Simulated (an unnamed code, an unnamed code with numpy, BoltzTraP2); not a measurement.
# Strain and the band edges of CsNaI2 (invented, CuAu-ordered zincblende type), part 2 of 2

What does a small strain do to the gap and valleys of CsNaI2 (invented, CuAu-ordered zincblende type)? The cell was relaxed beforehand at this level; its volume lies 1.6 % over that of the starting entry.

unnamed code; DFT PBE, scalar-relativistic, plane waves, PAW.

So far. Step 5 (Strained cell: uniform, -0.5 %): The pressure is 0.12 GPa.

### 8. Strained cell: along z, +0.5 %

A stretch along z gives the potentials and stresses for that axis.

The cell differs from the one that the last finished run ended in (a 5.626 → 5.655 Å, c 7.713 → 7.752 Å).

Input file input.yaml:

```yaml
crystal:
  lattice:
    - [5.6545443997, 0.0, 0.0]
    - [0.0, 5.6545443997, 0.0]
    - [0.0, 0.0, 7.7515283369]
  atoms:
    - { symbol: Na, position: [0.0, 0.0, 0.0] }
    - { symbol: Cs, position: [0.5, 0.5, 0.5] }
    - { symbol: I, position: [0.0, 0.5, 0.1826174557] }
    - { symbol: I, position: [0.5, 0.0, 0.8173825443] }
kpoints:
  mp_grid: { grid: [4, 4, 4] }
hamiltonian:
  xc: pbe
scf:
  occupations: { method: gaussian, width: 0.01 }
  n_extra_bands: 7
output:
  forces: true
  stress: true
  eigenvalues: true
  eigenstates: { kpoints: [[0.0, 0.0, 0.0], [0.5, 0.5, 0.0]] }
  write_potential: true
  volumetric_format: npy
relax:
  adjacent_minimum: "off"
  f_tol: 0.002
  max_steps: 30
```

On the command line:

```console
$ dft run input.yaml --threads 2 --pin off --max-ram 5120MiB --backend cpu --events-out ev --progress --plain --runs-dir out
```

Numbers of over 12 decimals in the logs are rounded to 6 here.

The program printed:

```text
[...]
Crystal: 4 atoms, lattice volume = 247.846 Å³
Basis set: ecut = 420 eV, 4805 PW (Γ), exchange–correlation on 80×80×108 points (8 copies of the dense FFT grid, shifted against one another)
Bands: 33, of which v1, the nominal top of the filled ones, is band 26 counted from 1 (25 counted from 0)
Symmetry: 8 space group operations
[...]
k-point 17: bands = [... 22 lower, -0.0910, 0.0230, 0.0230, 0.1395, 5.5383, 5.5995, 5.5995, 7.2112, ... 3 higher]
--- Relaxed structure (3 steps of the walk, 3 accepted, 0 SCFs on fresh bases) ---
  F+E_penalty+E_count = -22188.33934084 eV   max|allowed force component| = 7.725e-5 eV/Å
  atoms:
    - { symbol: Na, position: [0, 0, 0] }
    - { symbol: Cs, position: [0.5, 0.5, 0.500000] }
    - { symbol: I, position: [0, 0.5, 0.183233] }
    - { symbol: I, position: [0.5, 0, 0.816767] }
[key lines of the parts left out:]
SCF converged after 5 iterations
Free energy (F): -22188.339341 eV
Fermi energy:    2.095681 eV
P = ⅓ Tr σ = -0.0353 GPa (-0.353 kbar)
```

Elapsed: 17 s, on 2 threads of Arm Neoverse V2, shared host; peak memory 0.5 GiB.

From the run's Fermi level; bands 1 to 26 are filled. Levels at the listed points:

```tsv
k1	k2	k3	band 24 (eV)	band 25 (eV)	band 26 (eV)	band 27 (eV)	band 28 (eV)	band 29 (eV)
0	0	0	-1.955	-1.879	-1.879	1.672	3.018	3.79
0.5	0.5	0	-2.087	-2.087	-1.672	3.275	3.45	3.45
```

### 9. Strained cell: along z, -0.5 %

The opposite sign, so that central differences cancel the even orders.

The cell differs from the one that the last finished run ended in (c 7.752 → 7.674 Å).

Edit input.yaml of step 8 so:

```diff
@@ -4,3 +4,3 @@
     - [0.0, 5.6545443997, 0.0]
-    - [0.0, 0.0, 7.7515283369]
+    - [0.0, 0.0, 7.6743987017]
   atoms:
```

The program printed:

```text
[...]
Crystal: 4 atoms, lattice volume = 245.380 Å³
Basis set: ecut = 420 eV, 4797 PW (Γ), exchange–correlation on 80×80×108 points (8 copies of the dense FFT grid, shifted against one another)
Bands: 33, of which v1, the nominal top of the filled ones, is band 26 counted from 1 (25 counted from 0)
Symmetry: 8 space group operations
[...]
k-point 17: bands = [... 22 lower, -0.0462, 0.0787, 0.0787, 0.2033, 5.6002, 5.6703, 5.6703, 7.3016, ... 3 higher]
--- Relaxed structure (3 steps of the walk, 3 accepted, 0 SCFs on fresh bases) ---
  F+E_penalty+E_count = -22188.33933937 eV   max|allowed force component| = 4.351e-5 eV/Å
  atoms:
    - { symbol: Na, position: [0, 0, 0] }
    - { symbol: Cs, position: [0.500000, 0.500000, 0.5] }
    - { symbol: I, position: [0, 0.500000, 0.181933] }
    - { symbol: I, position: [0.500000, 0, 0.818067] }
[key lines of the parts left out:]
SCF converged after 5 iterations
Free energy (F): -22188.339339 eV
Fermi energy:    2.162942 eV
P = ⅓ Tr σ = 0.0347 GPa (0.347 kbar)
```

The job ended after 18 s (2 threads; peak memory 0.5 GiB).

From the run's Fermi level; bands 1 to 26 are filled. Levels at the listed points:

```tsv
k1	k2	k3	band 24 (eV)	band 25 (eV)	band 26 (eV)	band 27 (eV)	band 28 (eV)	band 29 (eV)
0	0	0	-1.968	-1.891	-1.891	1.67	3.014	3.78
0.5	0.5	0	-2.1	-2.1	-1.67	3.28	3.447	3.447
```

### 10. Deformation potentials

Levels of different cells share no zero. Differences between bands need none; single edges are taken against the potential at the nuclei and a deep semicore band.

This step: DFT PBE, scalar-relativistic, plane waves, PAW (unnamed code with numpy post-processing).

Numbers from this step:

| Property | Result |
| --- | --- |
| modulus for uniform scaling (Voigt) | 7.6 GPa |
| conduction volume potential | 1.376 eV, from the deepest semicore band |
| valence volume potential | 1.866 eV, from the deepest semicore band |
| longitudinal constants | 10.4, 10.4, 6.6 GPa, along x, y and z of the run's Cartesian frame, ions relaxed |
| effective acoustic potentials | 1.34, 1.86 eV, electrons and holes, as the scattering model takes them: the volume part, with a shear part where a uniaxial potential or b and d were obtained; below cubic symmetry the r.m.s. over the strain directions that were run, each counted once |
| bulk modulus | 4.9 GPa |
| volume deformation potential of the gap | -0.491 eV, dE_gap/dlnV |
| pressure coefficient of the gap | -634.9 meV/GPa |

Central differences at +-0.005; hydro per unit volume strain; mean over a degenerate set; potential at the nuclei: smooth potential under a Gaussian of 0.2 Å, mean over atoms; neither reference gives absolute potentials. Deformation, by row:

```tsv
strain	band	point	kx (Å⁻¹)	ky (Å⁻¹)	kz (Å⁻¹)	dE/d(strain), from the electrostatic potential at the nuclei (eV)	the same from the deepest semicore band (eV)	lowest branch less the mean (eV)	highest branch less the mean (eV)
hydro	conduction	Γ	0	0	0	-0.119	1.376	-	-
hydro	valence	M	-0.556	-0.556	0	0.371	1.866	-	-
xx	conduction	Γ	0	0	0	-0.138	1.726	-	-
xx	valence	M	-0.556	-0.556	0	0.716	2.58	-	-
zz	conduction	Γ	0	0	0	-0.058	0.77	-	-
zz	valence	M	-0.556	-0.556	0	-0.344	0.483	-	-
```

One per cent more volume, by uniform scaling, moves the gap of 3.34 eV by -5 meV.

### 11. Outcome

| Property | Result |
| --- | --- |
| modulus for uniform scaling (Voigt) | 7.6 GPa |
| conduction volume potential | 1.376 eV, from the deepest semicore band |
| valence volume potential | 1.866 eV, from the deepest semicore band |
| longitudinal constants | 10.4, 10.4, 6.6 GPa, along x, y and z of the run's Cartesian frame, ions relaxed |
| effective acoustic potentials | 1.34, 1.86 eV, electrons and holes, as the scattering model takes them: the volume part, with a shear part where a uniaxial potential or b and d were obtained; below cubic symmetry the r.m.s. over the strain directions that were run, each counted once |
| bulk modulus | 4.9 GPa |
| volume deformation potential of the gap | -0.491 eV, dE_gap/dlnV |
| pressure coefficient of the gap | -634.9 meV/GPa |

In words: The gap changes by -0.49 eV per unit of uniform volume strain, and by -635 meV per GPa of hydrostatic pressure. Uniform shrinking of the cell opens the gap. Pressure strains the axes unevenly, the soft one most, so the pressure coefficient follows from the strain along each axis and is not the volume potential over the bulk modulus. Differences between bands need no reference. Shifts of a single edge depend on the reference, and neither one used here is absolute. Spin–orbit coupling is left out, which can shift and split bands of the heavier elements. The structure was built on a prototype and is not known to exist; its stability against other structures was not tested. Below cubic symmetry pressure strains the axes unequally, so the pressure coefficient is built from the potentials along the axes and differs from −a/B.

[Launcher and loader lines and one remark on files are left out of these logs.]

[Logs are printed without paths, hosts, clocks, repeated set-up lines and the standing remarks that a program may print on its own settings, such as how far it seeks lower states.]

[Hosts, paths, dates, database ids (printed as entryN), source tags and the programs' standing remarks are cut or masked in the printed files.]
